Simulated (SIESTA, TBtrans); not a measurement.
# Green-function transport: 13 atomic layers of ZnS(001), S-terminated, between Pd(100) leads (relaxed at zero bias, lead layers held), part 2 of 3

Which level of theory is enough for the transmission of 13 atomic layers of ZnS(001), S-terminated, between Pd(100) leads (relaxed at zero bias, lead layers held)? The current runs along the third cell vector; the first and last atoms are layers of the leads.

SIESTA 5.4.2 and TBtrans 5.4.2; PBE, numerical atomic orbitals (DZP), PseudoDojo norm-conserving files converted to PSML; other levels are named step by step (the session's first sound run).

So far. Step 2 (Relaxation with the leads held): The path lists 4 of the run's 5 geometries; the energy of the last one is missing from the table. From the first geometry to the last the energy changes by -0.149 eV. Step 3 (The electrode): SIESTA lists orbital radii in bohr. The longest on the lead's atoms, 7.50 bohr, is 3.97 Å, so two such orbitals overlap up to 7.94 Å; the nearest atoms of layers two apart are 10.05 Å apart.

In doubt: a PseudoDojo file used here is known to give poor structures and forces, which bears on pressures, cells, forces and phonons.

### Step 4. The junction at zero bias, case PBE, DZP, periodic

This step: PBE, numerical atomic orbitals (DZP), PseudoDojo norm-conserving files converted to PSML; periodic run of the junction (SIESTA 5.4.2).

System of this step: 13 atomic layers of ZnS(001), S-terminated, between Pd(100) leads as built, then relaxed. The cell holds 39 atoms: 26 Pd, 7 S and 6 Zn. Cell: a = 3.940 Å, b = 3.940 Å, c = 42.804 Å, α = 90.0°, β = 90.0°, γ = 90.0°. Regions: left electrode layer, 8 atoms (8 Pd); scattering region, 23 atoms (10 Pd, 7 S and 6 Zn); right electrode layer, 8 atoms (8 Pd). The structure's axis is c.

The junction runs as a periodic cell, and its Hamiltonian is saved for the transmission.

Contents of DEV.fdf:

```
SystemLabel DEV
NumberOfAtoms 39
NumberOfSpecies 3
%block ChemicalSpeciesLabel
  1 46 Pd
  2 16 S
  3 30 Zn
%endblock ChemicalSpeciesLabel
LatticeConstant 1.0 Ang
%block LatticeVectors
  3.940000 0.000000 0.000000
  0.000000 3.940000 0.000000
  0.000000 0.000000 42.803525
%endblock LatticeVectors
AtomicCoordinatesFormat Ang
%block AtomicCoordinatesAndAtomicSpecies
  0.000000 0.000000 0.985000 1
  1.970000 1.970000 0.985000 1
  1.970000 0.000000 2.955000 1
  0.000000 1.970000 2.955000 1
  0.000000 0.000000 4.925000 1
  1.970000 1.970000 4.925000 1
  1.970000 0.000000 6.895000 1
  0.000000 1.970000 6.895000 1
  0.000000 0.000000 8.894067 1
  1.970000 1.970000 8.829275 1
  1.970000 0.000000 10.803705 1
  -0.000000 1.970000 10.938420 1
  0.000000 -0.000000 12.374828 2
  1.970000 -0.000000 13.760070 3
  1.970000 1.970000 15.085500 2
  0.000000 1.970000 16.417037 3
  -0.000000 -0.000000 17.748371 2
  1.970000 0.000000 19.082477 3
  1.970000 1.970000 20.417157 2
  -0.000000 1.970000 21.751156 3
  0.000000 0.000000 23.085826 2
  1.970000 -0.000000 24.416752 3
  1.970000 1.970000 25.748320 2
  -0.000000 1.970000 27.076623 3
  -0.000000 -0.000000 28.459194 2
  1.970000 0.000000 29.895589 1
  -0.000000 1.970000 30.029147 1
  -0.000000 0.000000 31.940416 1
  1.970000 1.970000 32.002791 1
  1.970000 -0.000000 33.944005 1
  0.000000 1.970000 33.939001 1
  0.000000 0.000000 35.908525 1
  1.970000 1.970000 35.908525 1
  1.970000 0.000000 37.878525 1
  0.000000 1.970000 37.878525 1
  0.000000 0.000000 39.848525 1
  1.970000 1.970000 39.848525 1
  1.970000 0.000000 41.818525 1
  0.000000 1.970000 41.818525 1
%endblock AtomicCoordinatesAndAtomicSpecies
XC.Functional GGA
XC.Authors PBE
PAO.BasisSize DZP
PAO.EnergyShift 0.01 Ry
PAO.SplitNorm 0.15
Mesh.Cutoff 300 Ry
ElectronicTemperature 300 K
Spin non-polarized
MaxSCFIterations 200
SCF.MustConverge true
SCF.DM.Tolerance 0.0001
SCF.H.Tolerance 0.001 eV
SCF.Mixer.Method Pulay
SCF.Mixer.Weight 0.05
SCF.Mixer.History 10
WriteMullikenPop 1
%block kgrid.MonkhorstPack
  8 0 0 0.0
  0 8 0 0.0
  0 0 2 0.0
%endblock kgrid.MonkhorstPack
%block TS.Elecs
  Left
  Right
%endblock TS.Elecs
%block TS.Elec.Left
  HS ELEC.TSHS
  DM-init bulk
  chemical-potential Left
  semi-inf-direction -A3
  electrode-position 1
  bulk true
  Eta 0.0001 eV
  Out-of-core false
  tbt.Out-of-core false
%endblock TS.Elec.Left
%block TS.Elec.Right
  HS ELEC.TSHS
  DM-init bulk
  chemical-potential Right
  semi-inf-direction +A3
  electrode-position end -1
  bulk true
  Eta 0.0001 eV
  Out-of-core false
  tbt.Out-of-core false
%endblock TS.Elec.Right
%block TS.ChemPots
  Left
  Right
%endblock TS.ChemPots
%block TS.ChemPot.Left
  mu V/2
  contour.eq
    begin
      C-Left
      T-Left
    end
%endblock TS.ChemPot.Left
%block TS.Contour.C-Left
  part circle
  from -150.0 eV + V/2 to -10 kT + V/2
  points 40
  method g-legendre
%endblock TS.Contour.C-Left
%block TS.Contour.T-Left
  part tail
  from prev to inf
  points 10
  method g-fermi
%endblock TS.Contour.T-Left
%block TS.ChemPot.Right
  mu -V/2
  contour.eq
    begin
      C-Right
      T-Right
    end
%endblock TS.ChemPot.Right
%block TS.Contour.C-Right
  part circle
  from -150.0 eV - V/2 to -10 kT - V/2
  points 40
  method g-legendre
%endblock TS.Contour.C-Right
%block TS.Contour.T-Right
  part tail
  from prev to inf
  points 10
  method g-fermi
%endblock TS.Contour.T-Right
TS.Elecs.Neglect.Principal true
TS.Contours.Eq.Pole 2.5 eV
%block TS.Contours.nEq
  neq
%endblock TS.Contours.nEq
%block TS.Contour.nEq.neq
  part line
  from -|V|/2 - 5 kT to |V|/2 + 5 kT
  delta 0.02 eV
  method mid-rule
%endblock TS.Contour.nEq.neq
Diag.ParallelOverK true
SaveElectrostaticPotential true
DM.UseSaveDM true
SolutionMethod diagon
TS.HS.Save true
```

Started as:

```bash
$ OMP_NUM_THREADS=1 mpirun -n 4 siesta DEV.fdf > periodic.scf0.out
```

What it wrote:

```text
[set-up: chosen lines alone; mixer, timer, moment and ruler lines and repeats of a warning are left out throughout]
                           *  WELCOME TO SIESTA  *
reinit: Reading from file DEV.fdf
reinit: System Label: DEV
Semicore shell(s) with  8 electrons included in the valence for Pd
Semicore shell(s) with  8 electrons included in the valence for Zn
# WARNING: This information might be incomplete!
siesta: System type = bulk
initatomlists: Number of atoms, orbitals, and projectors:     39   699   702
redata: Spin configuration                          = none
redata: Mesh Cutoff                                 =   300.0000 Ry
redata: Max. number of SCF Iter                     =      200
Total number of electrons:   630.000000
siesta: k-grid: Number of k-points = 77
Attempting to read DM from file... Failed...
InitMesh: MESH = 48 x 48 x 450 = 1036800
InitMesh: Mesh cutoff (required, used) =   300.000   305.470 Ry
[...]
iscf     Eharris(eV)        E_KS(eV)     FreeEng(eV)     dDmax    Ef(eV) dHmax(eV)
   scf:    1   -45853.035041  -103378.874940  -103379.002949  1.199853 -1.154125**********
   scf:    2  3755892.704148  1047836.546856  1047836.542639123.686608  1.047206**********
   scf:    3  -451602.820679   -90287.070053   -90287.167121116.245310 -1.267530**********
   scf:    4   -89563.059452  -125246.388795  -125246.437079  7.348199 -2.162610607.913161
   scf:    5  -133725.660424  -131209.669309  -131209.761594  0.629065 -3.239155202.993817
   scf:    6  -129900.455719  -131063.579413  -131063.663428  0.247970 -3.269093210.023401
   scf:    7  -131696.683843  -131625.678462  -131625.779256  0.274856 -3.886602124.897498
   scf:    8  -125883.150860  -130404.882200  -130404.945952  0.477988 -3.184414331.670848
   scf:    9  -131855.445200  -131203.840482  -131203.930205  0.117290 -3.465452233.473634
   scf:   10  -125447.742160  -130548.098570  -130548.178917  0.444861 -3.700439291.596701
   scf:   11  -130825.304289  -130689.720263  -130689.805330  0.038823 -3.717768281.271074
   scf:   12  -131397.982153  -131240.373730  -131240.476501  0.299130 -3.903234215.602187
   scf:   13  -130488.984949  -130933.962914  -130934.065766  0.163589 -4.174396271.653731
   scf:   14  -130642.909701  -130794.942629  -130795.052284  0.043663 -3.914730283.489956
   scf:   15  -131321.688745  -131079.394768  -131079.505038  0.062039 -3.921740253.859496
   scf:   16  -131072.992120  -131079.680389  -131079.781033  0.061867 -4.014419254.506340
   scf:   17  -131824.331575  -131482.537611  -131482.649577  0.069630 -4.060608196.755013
   scf:   18  -131535.750640  -131510.195356  -131510.310107  0.021221 -4.031458191.951382
   scf:   19  -131576.999823  -131546.313035  -131546.424264  0.051238 -4.013774182.994447
   scf:   20  -124932.618182  -130287.745031  -130287.795706  0.433167 -3.421573350.097393
   scf:   21  -132162.312226  -131352.126213  -131352.213158  0.219532 -3.787607213.883657
   scf:   22  -131241.760331  -131955.075734  -131955.200648  0.263503 -4.054473 82.074073
   scf:   23  -131682.646343  -131832.572211  -131832.691696  0.055978 -4.043211121.506669
   scf:   24  -132109.988654  -132013.881568  -132014.009202  0.080918 -4.045721 51.349031
[... further lines left out ...]
   scf:   36  -132058.731152  -132056.419986  -132056.558316  0.021706 -4.076828  6.939532
   scf:   37  -132057.305672  -132056.961462  -132057.099868  0.003636 -4.077650  3.386290
   scf:   38  -132057.111463  -132057.120335  -132057.258799  0.005173 -4.078813  0.275275
   scf:   39  -132057.124951  -132057.123781  -132057.262813  0.004378 -4.084873  0.419456
   scf:   40  -132057.127826  -132057.126421  -132057.265716  0.001984 -4.087969  0.147328
   scf:   41  -132057.127122  -132057.127053  -132057.266851  0.002894 -4.093345  0.197114
   scf:   42  -132057.127808  -132057.127675  -132057.267721  0.001172 -4.095857  0.071041
   scf:   43  -132057.127453  -132057.127650  -132057.268044  0.001644 -4.099001  0.044199
   scf:   44  -132057.127181  -132057.127440  -132057.268112  0.001283 -4.101791  0.043192
   scf:   45  -132057.127271  -132057.127390  -132057.268140  0.000410 -4.102888  0.080075
   scf:   46  -132057.127073  -132057.127298  -132057.268184  0.000676 -4.104814  0.058504
   scf:   47  -132057.127531  -132057.127450  -132057.268285  0.000403 -4.104373  0.042527
   scf:   48  -132057.127244  -132057.127367  -132057.268371  0.000872 -4.107439  0.018945
   scf:   49  -132057.127355  -132057.127371  -132057.268381  0.000365 -4.107881  0.013165
   scf:   50  -132057.127327  -132057.127352  -132057.268382  0.000208 -4.108067  0.010185
   scf:   51  -132057.127323  -132057.127338  -132057.268385  0.000118 -4.108491  0.005667
   scf:   52  -132057.127354  -132057.127346  -132057.268385  0.000042 -4.108465  0.008757
   scf:   53  -132057.127365  -132057.127357  -132057.268388  0.000066 -4.108381  0.003585
   scf:   54  -132057.127334  -132057.127346  -132057.268388  0.000080 -4.108667  0.003601
   scf:   55  -132057.127367  -132057.127356  -132057.268389  0.000061 -4.108646  0.001808
   scf:   56  -132057.127372  -132057.127364  -132057.268390  0.000069 -4.108669  0.002053
   scf:   57  -132057.127375  -132057.127370  -132057.268390  0.000046 -4.108685  0.001486
   scf:   58  -132057.127366  -132057.127368  -132057.268390  0.000017 -4.108743  0.001005
   scf:   59  -132057.127374  -132057.127371  -132057.268390  0.000019 -4.108730  0.000837
SCF Convergence by DM+H criterion
max |DM_out - DM_in|         :     0.0000185913
max |H_out - H_in|      (eV) :     0.0008370146
SCF cycle converged after 59 iterations
[...]
siesta: E_KS(eV) =          -132057.1274
[...]
Max    0.171095    constrained
[...]
siesta: Final energy (eV):
siesta:  Band Struct. =  -20626.267993
siesta:       Kinetic =   47989.565841
siesta:       Hartree =  198476.380564
siesta:         Edftu =       0.000000
siesta:       Eso     =       0.000000
siesta:    Ext. field =       0.000000
siesta:         Exch. =  -18144.378271
siesta:         Corr. =   -1093.951397
siesta:     Bulk bias =       0.000000
siesta:   Exch.-corr. =  -19238.329668
siesta:  Ion-electron = -448477.736563
siesta:       Ion-ion =   89192.992455
siesta:       Ekinion =       0.000000
siesta: D3 dispersion =       0.000000
siesta:         Total = -132057.127371
siesta:         Fermi =      -4.108730
[...]
WARNING: BASIS_ENTHALPY and BASIS_HARRIS_ENTHALPY files are deprecated. They will be removed in future releases.
[...]
Job completed
Job completed
```

Run time: 39 min. Hardware: 4 MPI ranks of Intel Xeon Platinum 8259CL at 2.50GHz (Skylake/Cascade Lake), shared host; peak memory 1.6 GiB.

Numbers from this step:

| Item | Value |
| --- | --- |
| free energy | -132057.2684 eV |
| Fermi energy | -4.109 eV |
| orbitals | 699 |
| lead step | 0.001593 eV |

This run is periodic; the leads' self-energies come in only at the next step. Counted from each run's Fermi level, the end layer's on-site energies lie 0.0016 eV from those of the bulk electrode, a small step on average.

### Step 5. Transmission at zero bias, case PBE, DZP, periodic

This step: PBE, numerical atomic orbitals (DZP), PseudoDojo norm-conserving files converted to PSML; Hamiltonian of the periodic cell between leads' self-energies (TBtrans 5.4.2).

T(E) comes from the Green function of the saved Hamiltonian with both leads attached, energy by energy.

Contents of TBT.fdf:

```
TS.Voltage 0 eV
TBT.HS DEV.TSHS
%block TBT.k
  14 0 0 0.0
  0 14 0 0.0
  0 0 1 0.0
%endblock TBT.k
%block TBT.Contour.line
  from -1.02 eV to 1.02 eV
  delta 0.04 eV
  method mid-rule
%endblock TBT.Contour.line
TBT.T.Bulk true
TBT.DOS.Gf true
TBT.T.Eig 0
TBT.Elecs.Eta 0.0001 eV
%include DEV.fdf
```

Started as:

```bash
$ OMP_NUM_THREADS=1 mpirun -n 4 tbtrans TBT.fdf > periodic.tbt0.out
```

What it wrote:

```text
[set-up: chosen lines alone; mixer, timer, moment and ruler lines and repeats of a warning are left out throughout]
                           *  WELCOME TO TBtrans  *
reinit: Reading from file TBT.fdf
reinit: System Label: DEV
tbt: Number of transport k-points = 100
tbt: Electronic temperature (reference)             =  300.0000 K
tbt: No applied bias
tbt:           >> Electrodes <<
tbt: >> Left
tbt:   Chemical shift                               =    0.000000 eV
tbt:   Electronic temperature                       =  300.000000 K
tbt:   Electrode self-energy imaginary Eta          =  0.1000E-03 eV
tbt: >> Right
tbt:   Chemical shift                               =    0.000000 eV
tbt:   Electronic temperature                       =  300.000000 K
tbt:   Electrode self-energy imaginary Eta          =  0.1000E-03 eV
ts:              >> TBtrans contour <<
 Left principal cell is perfect!
 Right principal cell is perfect!
Region (23): [A]-device
  [ 9 -- 31 ]
  [ 1 -- 8 ]
  [ 9 -- 14 ]
  [ 32 -- 39 ]
  [ 25 -- 31 ]
Region (5): [TRI] device region
tbt: [memory] sum of electrode and sparse: 13.904 MB
tbt: Estimated file size of DEV.TBT.nc: 13.668 MB
[...]
Currents (ensure entire Fermi function window):
Left -> Right, V [V] / I [A]:  0.00000     V /  0.00000     A
Left -> Right, V [V] / P [W]:  0.00000     V /  0.00000     W
```

Wall time 9.5 min (4 MPI ranks); peak memory 0.26 GiB.

This step gave:

* transmission at the Fermi level: 9.95e-4
* open channels of the lead: 3.163
* conductance: 9.43e-4 G₀
* conductance per area: 4.70e11 S/m²

One spin. Table of transmission by energy, zero at the Fermi level:

```tsv
energy (eV)	transmission
-1.000	3.8e-4
-0.920	3.5e-4
-0.880	3.4e-4
-0.800	3.1e-4
-0.720	3.2e-4
-0.640	3.0e-4
-0.600	3.0e-4
-0.520	3.1e-4
-0.440	3.4e-4
-0.360	3.8e-4
-0.320	4.0e-4
-0.240	4.8e-4
-0.160	6.1e-4
-0.120	6.9e-4
-0.040	9.3e-4
0.000	1.0e-3
0.040	9.2e-4
0.120	0.00122
0.160	0.00128
0.240	3.4e-4
0.320	0.0173
0.360	0.00116
0.440	0.00104
0.520	0.00129
0.600	0.00179
0.640	0.00217
0.720	0.00337
0.800	0.00545
0.880	0.00857
0.920	0.0104
1.000	0.0153
```

At the mean Fermi level; k in fractions of b1, b2. Transmission by k, the first 40 of 100 rows:

```tsv
k1	k2	weight	t
-0.4286	0	0.0102	4.39e-5
-0.3571	0	0.0102	3.58e-5
-0.2857	0	0.0102	3.07e-7
-0.2143	0	0.0102	0.001209
-0.1429	0	0.0102	0.003144
-0.07143	0	0.0102	0.02344
0	0	0.005102	0.02955
0.5	0	0.005102	4.17e-5
-0.4286	0.07143	0.0102	4.93e-5
-0.3571	0.07143	0.0102	2.20e-5
-0.2857	0.07143	0.0102	7.90e-6
-0.2143	0.07143	0.0102	4.91e-4
-0.1429	0.07143	0.0102	0.001981
-0.07143	0.07143	0.0102	0.008881
0	0.07143	0.0102	0.02261
0.07143	0.07143	0.0102	0.008881
0.1429	0.07143	0.0102	0.001981
0.2143	0.07143	0.0102	4.91e-4
0.2857	0.07143	0.0102	7.90e-6
0.3571	0.07143	0.0102	2.20e-5
0.4286	0.07143	0.0102	4.93e-5
0.5	0.07143	0.0102	3.38e-5
-0.4286	0.1429	0.0102	1.67e-6
-0.3571	0.1429	0.0102	1.14e-6
-0.2857	0.1429	0.0102	1.21e-6
-0.2143	0.1429	0.0102	3.94e-5
-0.1429	0.1429	0.0102	8.70e-5
-0.07143	0.1429	0.0102	0.001419
0	0.1429	0.0102	0.002962
0.07143	0.1429	0.0102	0.001419
0.1429	0.1429	0.0102	8.70e-5
0.2143	0.1429	0.0102	3.94e-5
0.2857	0.1429	0.0102	1.21e-6
0.3571	0.1429	0.0102	1.14e-6
0.4286	0.1429	0.0102	1.67e-6
0.5	0.1429	0.0102	2.20e-6
-0.4286	0.2143	0.0102	6.58e-7
-0.3571	0.2143	0.0102	2.11e-6
-0.2857	0.2143	0.0102	8.45e-6
-0.2143	0.2143	0.0102	2.83e-5
```

Mulliken DOS an atom, one spin over height of the atomic layer and energy from the Fermi level.

log10 of the mean of each cell in states/eV. Values, 12 rows by 16 columns:
```
 0.8 -1.9 -1.4 -1.7 -2.0 -2.3 -2.3 -2.5 -2.3 -2.3 -2.0 -1.7 -1.4 -1.1 -0.9 -0.9
 1.0 -1.9 -1.4 -1.7 -2.0 -2.4 -2.5 -2.7 -2.5 -2.5 -2.1 -1.8 -1.4 -1.1 -1.0 -1.0
 0.6 -1.4 -1.2 -1.7 -2.1 -2.5 -2.7 -2.9 -2.7 -2.5 -2.1 -1.8 -1.3 -1.0 -0.9 -0.9
 0.5 -0.7 -0.7 -1.6 -1.9 -2.4 -2.7 -2.9 -2.8 -2.5 -2.0 -1.6 -0.8 -0.6 -0.7 -0.8
 0.7 -0.7 -0.7 -1.5 -1.8 -2.2 -2.6 -2.7 -2.6 -2.3 -1.8 -1.5 -0.7 -0.5 -0.5 -0.5
 0.9 -0.4 -0.6 -1.3 -1.7 -2.2 -2.6 -2.7 -2.7 -2.2 -1.8 -1.4 -0.7 -0.3 -0.2 -0.1
 0.8 -0.2 -0.7 -1.2 -1.7 -2.2 -2.6 -2.7 -2.6 -2.0 -1.6 -1.2 -0.4  0.2  0.3  0.4
 0.9 -0.3 -0.7 -1.3 -1.7 -2.2 -2.7 -2.8 -2.8 -2.2 -1.8 -1.3 -0.8 -0.2  0.1  0.1
 0.8 -0.3 -0.9 -1.4 -1.9 -2.4 -2.8 -2.9 -2.9 -2.4 -2.0 -1.5 -0.9 -0.3  0.0  0.0
 0.7 -0.3 -0.9 -1.5 -1.9 -2.5 -2.9 -2.9 -2.9 -2.4 -2.0 -1.5 -1.0 -0.3  0.0 -0.1
 0.6 -0.3 -0.9 -1.6 -1.9 -2.4 -2.8 -2.9 -2.9 -2.4 -2.0 -1.6 -1.0 -0.2  0.0  0.0
 0.8 -0.3 -0.9 -1.5 -1.9 -2.4 -2.8 -2.8 -2.9 -2.4 -2.0 -1.6 -1.0 -0.2 -0.1 -0.1
```
Columns: height of the atomic layer (Å) from 8.86 to 33.9 (not evenly spaced); rows upwards: energy from the Fermi level (eV) from -1 to 1.

One spin. Table of open channels of the lead by energy, zero at the Fermi level:

energy (eV), open channels of the lead and a bar from the least value:
```
   -1.000       4.45 ##########################
   -0.920       4.53 ###########################
   -0.800       4.30 #########################
   -0.720       4.36 #########################
   -0.600       4.65 ############################
   -0.520       4.45 ##########################
   -0.440       4.55 ###########################
   -0.320       4.73 ############################
   -0.240       4.61 ###########################
   -0.160       4.95 ##############################
   -0.040       3.65 ####################
    0.000       3.16 ################
    0.040       2.69 ############
    0.160       1.98 ######
    0.240       1.47 ##
    0.320       1.19 
    0.440       1.31 #
    0.520       1.31 #
    0.600       1.29 #
    0.720       1.33 #
    0.800       1.33 #
    0.920       1.45 ##
    1.000       1.45 ##
```

One spin; device region. The density of states, device by energy, zero at the Fermi level; read off at these points:

energy (eV), density of states, device (states/eV) and a bar from the least value:
```
   -1.000       14.3 #####
   -0.920       28.5 ###############
   -0.800       24.2 ############
   -0.720       15.9 ######
   -0.600       18.5 ########
   -0.520       15.5 ######
   -0.440       16.2 ######
   -0.320       43.4 #########################
   -0.240       21.8 ##########
   -0.160       28.1 ##############
   -0.040       44.0 #########################
    0.000       16.7 #######
    0.040       19.3 ########
    0.160       51.4 ##############################
    0.240       11.2 ###
    0.320        8.7 #
    0.440        9.3 ##
    0.520        7.8 #
    0.600        6.7 
    0.720       16.9 #######
    0.760       37.2 #####################
    0.800       27.2 ##############
    0.920       16.4 #######
    1.000        9.2 ##
```

The conductance is 9.4e-4 G0. The layers next to the electrodes carry up to 27 times the density of states of their neighbours, as a mean over the energy window, which a clean join to the bulk electrodes would not give, so these densities of states aren't the junction's own. In two junctions of this kind that were run again with their own Hamiltonian in the electrode layers, the excess vanished and the conductance moved by 4 and 5 % (one of them with a smaller broadening too); single k-points can move more. By hand: With G0 = 2e²/h = 77.48 µS, G = 9.4e-4 × 77.48 µS = 0.0730 µS, a resistance of 13.7 MΩ a cell. Per area that is a resistance of 2.13 Ω µm². The largest transmission lies at normal incidence, 0.030.

[end of part 2 of 3]

[Logs are printed without paths, hosts, clocks, repeated set-up lines and the standing remarks that a program may print on its own settings, such as how far it seeks lower states.]

[Hosts, paths, dates, database ids (printed as entryN), source tags and the programs' standing remarks are cut or masked in the printed files.]

[The hand estimate by Mott's formula is printed only where it lies within 25 % of the full integral.]
